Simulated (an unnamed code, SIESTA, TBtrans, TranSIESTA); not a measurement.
## two Pt(100) faces with their outer planes 3.3 Å apart: electron transport

A study of how the conductance of two Pt(100) faces with their outer planes 3.3 Å apart changes with the level of theory. The current runs along the third cell vector; the first and last atoms are layers of the leads.

Calculated with SIESTA 5.4.2, TranSIESTA 5.4.2, TBtrans 5.4.2 and the unnamed code; PBE, numerical atomic orbitals (DZP), PseudoDojo norm-conserving files converted to PSML; other levels are named step by step, in the first sound run; inputs show where later runs differ.

### 1. The starting structure

The cell holds 12 atoms: 12 Pt. Cell: a = 2.807 Å, b = 2.807 Å, c = 25.135 Å, α = 90.0°, β = 90.0°, γ = 90.0°. Regions: left electrode layer, 4 atoms (4 Pt); scattering region, 4 atoms (4 Pt); right electrode layer, 4 atoms (4 Pt). The structure's axis is c.

Coordinates:

```
Pt
1.0
     2.80721    0.00000    0.00000
     0.00000    2.80721    0.00000
     0.00000    0.00000   25.13500
Pt
12
Direct
  0.00000 0.00000 0.03949
  0.50000 0.50000 0.11846
  0.00000 0.00000 0.19743
  0.50000 0.50000 0.27641
  0.00000 0.00000 0.35538
  0.50000 0.50000 0.43435
  0.00000 0.00000 0.56565
  0.50000 0.50000 0.64462
  0.00000 0.00000 0.72359
  0.50000 0.50000 0.80257
  0.00000 0.00000 0.88154
  0.50000 0.50000 0.96051
```

### 2. One principal layer of the lead

The half-infinite leads enter through self-energies, which come from the Hamiltonian of one bulk principal layer. This run also gives the lead's Fermi level, to which the junction is matched.

File ELEC.fdf:

```
SystemLabel ELEC
NumberOfAtoms 4
NumberOfSpecies 1
%block ChemicalSpeciesLabel
  1 78 Pt
%endblock ChemicalSpeciesLabel
LatticeConstant 1.0 Ang
%block LatticeVectors
  2.807214 0.000000 0.000000
  0.000000 2.807214 0.000000
  0.000000 0.000000 7.940000
%endblock LatticeVectors
AtomicCoordinatesFormat Ang
%block AtomicCoordinatesAndAtomicSpecies
  0.000000 0.000000 0.992500 1
  1.403607 1.403607 2.977500 1
  0.000000 0.000000 4.962500 1
  1.403607 1.403607 6.947500 1
%endblock AtomicCoordinatesAndAtomicSpecies
XC.Functional GGA
XC.Authors PBE
PAO.BasisSize DZP
PAO.EnergyShift 0.01 Ry
PAO.SplitNorm 0.15
Mesh.Cutoff 300 Ry
ElectronicTemperature 300 K
Spin non-polarized
MaxSCFIterations 200
SCF.MustConverge true
SCF.DM.Tolerance 0.0001
SCF.H.Tolerance 0.001 eV
SCF.Mixer.Method Pulay
SCF.Mixer.Weight 0.05
SCF.Mixer.History 10
WriteMullikenPop 1
%block kgrid.MonkhorstPack
  10 0 0 0.0
  0 10 0 0.0
  0 0 12 0.0
%endblock kgrid.MonkhorstPack
Diag.ParallelOverK true
TS.HS.Save true
TS.DE.Save true
```

Started as:

```
$ OMP_NUM_THREADS=1 mpirun -n 4 siesta ELEC.fdf > dzp.lead.out
```

What it wrote:

```text
[set-up: chosen lines alone; mixer, timer, moment and ruler lines and repeats of a warning are left out throughout]
                           *  WELCOME TO SIESTA  *
reinit: Reading from file ELEC.fdf
reinit: System Label: ELEC
Semicore shell(s) with  8 electrons included in the valence for Pt
%block PAO.Basis                 # Define Basis set
# WARNING: This information might be incomplete!
Pt                    5                    # Species label, number of l-shells
 n=5   0   1                         # n, l, Nzeta
   2.496
   1.000
 n=6   0   2                         # n, l, Nzeta
   6.393      4.658
   1.000      1.000
 n=5   1   1                         # n, l, Nzeta
   2.949
   1.000
 n=6   1   1                         # n, l, Nzeta
   6.393
   1.000
 n=5   2   2                         # n, l, Nzeta
   4.859      3.270
   1.000      1.000
%endblock PAO.Basis
siesta: System type = bulk
initatomlists: Number of atoms, orbitals, and projectors:      4    76   128
redata: Spin configuration                          = none
redata: Mesh Cutoff                                 =   300.0000 Ry
redata: Max. number of SCF Iter                     =      200
Total number of electrons:    72.000000
siesta: k-grid: Number of k-points = 660
Attempting to read DM from file... Failed...
InitMesh: MESH = 30 x 30 x 90 = 81000
InitMesh: Mesh cutoff (required, used) =   300.000   315.641 Ry
[...]
iscf     Eharris(eV)        E_KS(eV)     FreeEng(eV)     dDmax    Ef(eV) dHmax(eV)
   scf:    1   -14185.444964   -14201.009646   -14201.024335  1.023516  0.443747  9.494283
   scf:    2   -14204.487270   -14202.774156   -14202.789036  0.077497  0.191435  8.511179
   scf:    3   -14213.136028   -14209.918439   -14209.934255  0.586741 -2.035265  0.084728
   scf:    4   -14209.923016   -14209.921900   -14209.937530  0.010977 -1.990845  0.110233
   scf:    5   -14209.922777   -14209.922405   -14209.938097  0.010422 -2.058619  0.013811
   scf:    6   -14209.922431   -14209.922437   -14209.938103  0.002106 -2.047892  0.018491
   scf:    7   -14209.922445   -14209.922442   -14209.938117  0.000867 -2.054437  0.007057
mix: Pulay -- inversion failed, > SVD [rank/size] 3 / 6
   scf:    8   -14209.922436   -14209.922440   -14209.938121  0.000492 -2.056850  0.000624
   scf:    9   -14209.922440   -14209.922440   -14209.938121  0.000022 -2.056708  0.000338
SCF Convergence by DM+H criterion
max |DM_out - DM_in|         :     0.0000220764
max |H_out - H_in|      (eV) :     0.0003380366
SCF cycle converged after 9 iterations
[...]
siesta: E_KS(eV) =           -14209.9224
[...]
Max    0.003347    constrained
[...]
siesta: Final energy (eV):
siesta:  Band Struct. =   -2335.916984
siesta:       Kinetic =    4050.746366
siesta:       Hartree =    2127.652995
siesta:         Edftu =       0.000000
siesta:       Eso     =       0.000000
siesta:    Ext. field =       0.000000
siesta:         Exch. =   -2427.995053
siesta:         Corr. =    -156.971126
siesta:     Bulk bias =       0.000000
siesta:   Exch.-corr. =   -2584.966179
siesta:  Ion-electron =   -8788.997827
siesta:       Ion-ion =   -9014.357795
siesta:       Ekinion =       0.000000
siesta: D3 dispersion =       0.000000
siesta:         Total =  -14209.922440
siesta:         Fermi =      -2.056708
[...]
WARNING: BASIS_ENTHALPY and BASIS_HARRIS_ENTHALPY files are deprecated. They will be removed in future releases.
[...]
Mulliken Atomic Populations:
Atom #   charge [q] valence [e]  Species
     1     0.000000   18.000000  Pt
     2     0.000000   18.000000  Pt
     3    -0.000000   18.000000  Pt
     4    -0.000000   18.000000  Pt
--------------------
 Total    -0.000000
[...]
Job completed
Job completed
```

The job ended after 9.4 s (4 MPI ranks of Arm Neoverse V2, shared host; peak memory 0.71 GiB).

This step gave:

| Quantity | Value |
| --- | --- |
| free energy | -14209.9381 eV |
| Fermi energy | -2.057 eV |
| orbitals | 76 |
| largest coupling past the next principal layer | 0 eV |

SIESTA lists orbital radii in bohr. The longest on the lead's atoms, 6.39 bohr, is 3.38 Å, so two such orbitals overlap up to 6.77 Å; the nearest atoms of layers two apart are 10.12 Å apart. The projectors of the pseudopotentials let the Hamiltonian reach a little farther than the overlap.

The open system couples each principal layer to its neighbours alone. The stored Hamiltonian has no element past the next layer.

### 3. The junction at zero bias, case PBE, DZP

This step: PBE, numerical atomic orbitals (DZP), PseudoDojo norm-conserving files converted to PSML; open system by non-equilibrium Green functions (TranSIESTA 5.4.2).

The scattering region is made self-consistent with the leads attached; the density comes from a contour in the complex plane, and the charge is free to flow in or out.

File DEV.fdf:

```
SystemLabel DEV
NumberOfAtoms 12
NumberOfSpecies 1
%block ChemicalSpeciesLabel
  1 78 Pt
%endblock ChemicalSpeciesLabel
LatticeConstant 1.0 Ang
%block LatticeVectors
  2.807214 0.000000 0.000000
  0.000000 2.807214 0.000000
  0.000000 0.000000 25.135000
%endblock LatticeVectors
AtomicCoordinatesFormat Ang
%block AtomicCoordinatesAndAtomicSpecies
  0.000000 0.000000 0.992500 1
  1.403607 1.403607 2.977500 1
  0.000000 0.000000 4.962500 1
  1.403607 1.403607 6.947500 1
  0.000000 0.000000 8.932500 1
  1.403607 1.403607 10.917500 1
  0.000000 0.000000 14.217500 1
  1.403607 1.403607 16.202500 1
  0.000000 0.000000 18.187500 1
  1.403607 1.403607 20.172500 1
  0.000000 0.000000 22.157500 1
  1.403607 1.403607 24.142500 1
%endblock AtomicCoordinatesAndAtomicSpecies
XC.Functional GGA
XC.Authors PBE
PAO.BasisSize DZP
PAO.EnergyShift 0.01 Ry
PAO.SplitNorm 0.15
Mesh.Cutoff 300 Ry
ElectronicTemperature 300 K
Spin non-polarized
MaxSCFIterations 200
SCF.MustConverge true
SCF.DM.Tolerance 0.002
SCF.H.Tolerance 0.03 eV
TS.SCF.DM.Tolerance 0.0001
TS.SCF.H.Tolerance 2.205e-04 Ry
SCF.Mixer.Method Pulay
SCF.Mixer.Weight 0.05
SCF.Mixer.History 10
WriteMullikenPop 1
%block kgrid.MonkhorstPack
  10 0 0 0.0
  0 10 0 0.0
  0 0 2 0.0
%endblock kgrid.MonkhorstPack
%block TS.Elecs
  Left
  Right
%endblock TS.Elecs
%block TS.Elec.Left
  HS ELEC.TSHS
  DM-init bulk
  chemical-potential Left
  semi-inf-direction -A3
  electrode-position 1
  bulk true
  Eta 0.0001 eV
  Out-of-core true
  tbt.Out-of-core false
%endblock TS.Elec.Left
%block TS.Elec.Right
  HS ELEC.TSHS
  DM-init bulk
  chemical-potential Right
  semi-inf-direction +A3
  electrode-position end -1
  bulk true
  Eta 0.0001 eV
  Out-of-core true
  tbt.Out-of-core false
%endblock TS.Elec.Right
%block TS.ChemPots
  Left
  Right
%endblock TS.ChemPots
%block TS.ChemPot.Left
  mu V/2
  contour.eq
    begin
      C-Left
      T-Left
    end
%endblock TS.ChemPot.Left
%block TS.Contour.C-Left
  part circle
  from -120.0 eV + V/2 to -10 kT + V/2
  points 40
  method g-legendre
%endblock TS.Contour.C-Left
%block TS.Contour.T-Left
  part tail
  from prev to inf
  points 10
  method g-fermi
%endblock TS.Contour.T-Left
%block TS.ChemPot.Right
  mu -V/2
  contour.eq
    begin
      C-Right
      T-Right
    end
%endblock TS.ChemPot.Right
%block TS.Contour.C-Right
  part circle
  from -120.0 eV - V/2 to -10 kT - V/2
  points 40
  method g-legendre
%endblock TS.Contour.C-Right
%block TS.Contour.T-Right
  part tail
  from prev to inf
  points 10
  method g-fermi
%endblock TS.Contour.T-Right
TS.Elecs.Neglect.Principal true
TS.Contours.Eq.Pole 2.5 eV
%block TS.Contours.nEq
  neq
%endblock TS.Contours.nEq
%block TS.Contour.nEq.neq
  part line
  from -|V|/2 - 5 kT to |V|/2 + 5 kT
  delta 0.02 eV
  method mid-rule
%endblock TS.Contour.nEq.neq
Diag.ParallelOverK true
SaveElectrostaticPotential true
DM.UseSaveDM true
SolutionMethod transiesta
TS.Voltage 0 eV
TS.SCF.dQ.Converge false
TS.Contours.nEq.Eta 0.005 eV
```

Started as:

```
$ OMP_NUM_THREADS=1 mpirun -n 4 siesta DEV.fdf > dzp.scf0.out
```

What it wrote:

```text
[set-up: chosen lines alone; mixer, timer, moment and ruler lines and repeats of a warning are left out throughout]
                           *  WELCOME TO SIESTA  *
reinit: Reading from file DEV.fdf
reinit: System Label: DEV
Semicore shell(s) with  8 electrons included in the valence for Pt
# WARNING: This information might be incomplete!
siesta: System type = bulk
initatomlists: Number of atoms, orbitals, and projectors:     12   228   384
redata: Spin configuration                          = none
redata: Mesh Cutoff                                 =   300.0000 Ry
redata: Max. number of SCF Iter                     =      200
Total number of electrons:   216.000000
siesta: k-grid: Number of k-points = 116
Electrode: Left has very few k-points in the semi-infinite direction, at least 20 is recommended.
ts: Voltage                                         =    0.0000 Volts
ts: Electronic temperature                          =  300.000000 K
ts: Solution method                                 =    BTD
ts:           >> Electrodes <<
ts: >> Left
ts:   Semi-infinite direction for electrode         = negative wrt. E3
ts:   Chemical shift                                =    0.000000 eV
ts:   Electronic temperature                        =  300.000000 K
ts:   Bulk H, S in electrode region                 =    T
ts: >> Right
ts:   Semi-infinite direction for electrode         = positive wrt. E3
ts:   Chemical shift                                =    0.000000 eV
ts:   Electronic temperature                        =  300.000000 K
ts:   Bulk H, S in electrode region                 =    T
ts:            >> Residual contour <<
ts:    Number of poles                              =   16
ts:          >> Equilibrium contour <<
 Left principal cell is perfect!
 Right principal cell is perfect!
Attempting to read DM, EDM from TSDE file... Failed...
Attempting to read DM from file... Failed...
transiesta: Initialization run using siesta
InitMesh: MESH = 30 x 30 x 270 = 243000
InitMesh: Mesh cutoff (required, used) =   300.000   315.641 Ry
[...]
iscf     Eharris(eV)        E_KS(eV)     FreeEng(eV)     dDmax    Ef(eV) dHmax(eV)
   scf:    1   -42287.311313   -42512.023483   -42512.086196  1.127735  0.348450120.964226
   scf:    2   -32761.188281   -39640.108872   -39640.130150  1.431402  3.567420803.714772
   scf:    3   -43572.019092   -42339.229889   -42339.267747  0.875010  0.391939244.953958
   scf:    4   -41357.077616   -41904.098559   -41904.122949  0.247598  1.736164383.294773
   scf:    5   -39590.664902   -42020.827744   -42020.855203  0.828033 -1.192371344.609036
   scf:    6   -26006.175000   -35734.113562   -35734.133788  2.916182 -5.403935**********
   scf:    7   -35145.815846   -35442.955238   -35442.982443  0.680179 -6.084375**********
   scf:    8   -40168.932788   -37938.365913   -37938.385484  2.030159 -5.440540983.968504
   scf:    9   -35763.814254   -36878.196187   -36878.221684  0.688790 -5.879224**********
   scf:   10   -42180.783793   -42420.595028   -42420.628242  2.637015 -2.758263 64.648441
   scf:   11   -42405.938511   -42440.646025   -42440.667566  0.108278 -2.274401123.320335
   scf:   12   -42397.842280   -42425.314027   -42425.339013  0.079315 -2.790504 98.177010
[... 94 further cycles ...]
ts-scf:   13   -52442.955888   -52444.129726   -52444.129726  0.039957 -2.749794  1.287376
ts-q:         D        E1        C1        E2        C2         dQ
ts-q:    71.319    71.307     0.685    71.307     0.710  0.206E-01
ts-scf:   14   -52444.176325   -52444.182184   -52444.182184  0.010713 -2.749794  1.617881
ts-q:    71.312    71.307     0.682    71.307     0.702  0.352E-02
ts-scf:   15   -52443.694585   -52443.943186   -52443.943186  0.004069 -2.749794  0.991088
ts-q:    71.308    71.307     0.693    71.307     0.689 -0.292E-02
ts-scf:   16   -52444.014251   -52443.990206   -52443.990206  0.006378 -2.749794  0.230583
ts-q:    71.310    71.307     0.692    71.307     0.692  0.560E-03
ts-scf:   17   -52444.092742   -52444.040959   -52444.040959  0.001485 -2.749794  0.022140
ts-q:    71.308    71.307     0.691    71.307     0.688 -0.493E-02
ts-scf:   18   -52443.868512   -52443.956446   -52443.956446  0.001500 -2.749794  0.248520
ts-q:    71.311    71.307     0.691    71.307     0.693  0.319E-02
ts-scf:   19   -52444.168039   -52444.061225   -52444.061225  0.002383 -2.749794  0.176762
ts-q:    71.309    71.307     0.691    71.307     0.691 -0.157E-02
ts-scf:   20   -52443.912710   -52443.988338   -52443.988338  0.001315 -2.749794  0.068628
ts-q:    71.310    71.307     0.691    71.307     0.691 -0.757E-04
ts-scf:   21   -52444.029204   -52444.008447   -52444.008447  0.000441 -2.749794  0.009871
ts-q:    71.310    71.307     0.691    71.307     0.691 -0.151E-03
ts-scf:   22   -52444.016409   -52444.012446   -52444.012446  0.000158 -2.749794  0.004530
ts-q:    71.310    71.307     0.691    71.307     0.692  0.152E-03
ts-scf:   23   -52444.019603   -52444.015955   -52444.015955  0.000101 -2.749794  0.008601
ts-q:    71.310    71.307     0.691    71.307     0.691  0.440E-04
ts-scf:   24   -52444.011751   -52444.013878   -52444.013878  0.000033 -2.749794  0.002368
SCF Convergence by DM+H criterion
max |DM_out - DM_in|         :     0.0000332430
max |H_out - H_in|      (eV) :     0.0023683066
     Q(TS) - Q(dev)          :     0.0000440255
SCF cycle converged after 24 iterations
[...]
siesta: E_KS(eV) =           -42628.1503
[...]
Max    0.753961    constrained
[...]
Max    0.753961    constrained
[...]
transiesta: Charge distribution, target =    216.00000
Total charge                  [Q]  :    216.00004
Device                        [D]  :     71.30987
Left                          [E1] :    71.30736
Left                 / device [C1] :     0.69138
Right                         [E2] :    71.30736
Right                / device [C2] :     0.69143
Other                         [O]  :      0.69264
Excess charge                [dQ]  :  4.40255E-05
[...]
siesta: Final energy (eV):
siesta:  Band Struct. =   -7132.892810
siesta:       Kinetic =   12150.832462
siesta:       Hartree =    9499.268008
siesta:         Edftu =       0.000000
siesta:       Eso     =       0.000000
siesta:    Ext. field =       0.000000
siesta:         Exch. =   -7281.968443
siesta:         Corr. =    -469.786790
siesta:     Bulk bias =       0.000000
siesta:   Exch.-corr. =   -7751.755233
siesta:  Ion-electron =  -32727.720735
siesta:       Ion-ion =  -23798.774788
siesta:       Ekinion =       0.000000
siesta: D3 dispersion =       0.000000
siesta:         Total =  -42628.150286
ts:         E-dN  =       0.000000
ts:     Band Stru =   -2364.661961
ts:       Kinetic =    4058.423982
ts:      Ion-elec =  -34451.175847
ts:         Total =  -52444.013878
siesta:         Fermi =      -2.749794
siesta: Atomic forces (eV/Ang):
siesta:      1    0.000000    0.000000    0.002654
siesta:      2    0.000000   -0.000000   -0.003072
siesta:      3   -0.000000    0.000000    0.054258
siesta:      4   -0.000000    0.000000    0.241822
siesta:      5    0.000000   -0.000000   -0.038712
siesta:      6   -0.000000    0.000000    0.753961
siesta:      7   -0.000000    0.000000   -0.753860
siesta:      8    0.000000   -0.000000    0.038589
siesta:      9   -0.000000    0.000000   -0.241349
siesta:     10   -0.000000    0.000000   -0.054492
siesta:     11   -0.000000   -0.000000    0.002963
siesta:     12   -0.000000    0.000000   -0.002762
siesta: ----------------------------------------
siesta:    Tot   -0.000000   -0.000000    0.000000
[...]
WARNING: BASIS_ENTHALPY and BASIS_HARRIS_ENTHALPY files are deprecated. They will be removed in future releases.
[...]
Mulliken Atomic Populations:
Atom #   charge [q] valence [e]  Species
     1     0.000000   18.000000  Pt
     2    -0.000000   18.000000  Pt
     3    -0.000209   18.000209  Pt
     4     0.000837   17.999163  Pt
     5    -0.082629   18.082629  Pt
     6     0.081991   17.918009  Pt
     7     0.082006   17.917994  Pt
     8    -0.082644   18.082644  Pt
     9     0.000817   17.999183  Pt
    10    -0.000214   18.000214  Pt
    11    -0.000000   18.000000  Pt
    12    -0.000000   18.000000  Pt
--------------------
 Total    -0.000044
[...]
Job completed
Job completed
```

The job ended after 4.1 min (4 MPI ranks; peak memory 0.85 GiB).

This step gave:

```
orbitals                         : 228
excess charge of the open region : 4.40e-5 e
```

The open region is not held to a fixed charge; it ends 4.4e-5 electron over neutrality, which is small.

(Continued in part 2 of 5.)

[Logs are printed without paths, hosts, clocks, repeated set-up lines and the standing remarks that a program may print on its own settings, such as how far it seeks lower states.]

[Hosts, paths, dates, database ids (printed as entryN), source tags and the programs' standing remarks are cut or masked in the printed files.]

[The hand estimate by Mott's formula is printed only where it lies within 25 % of the full integral.]
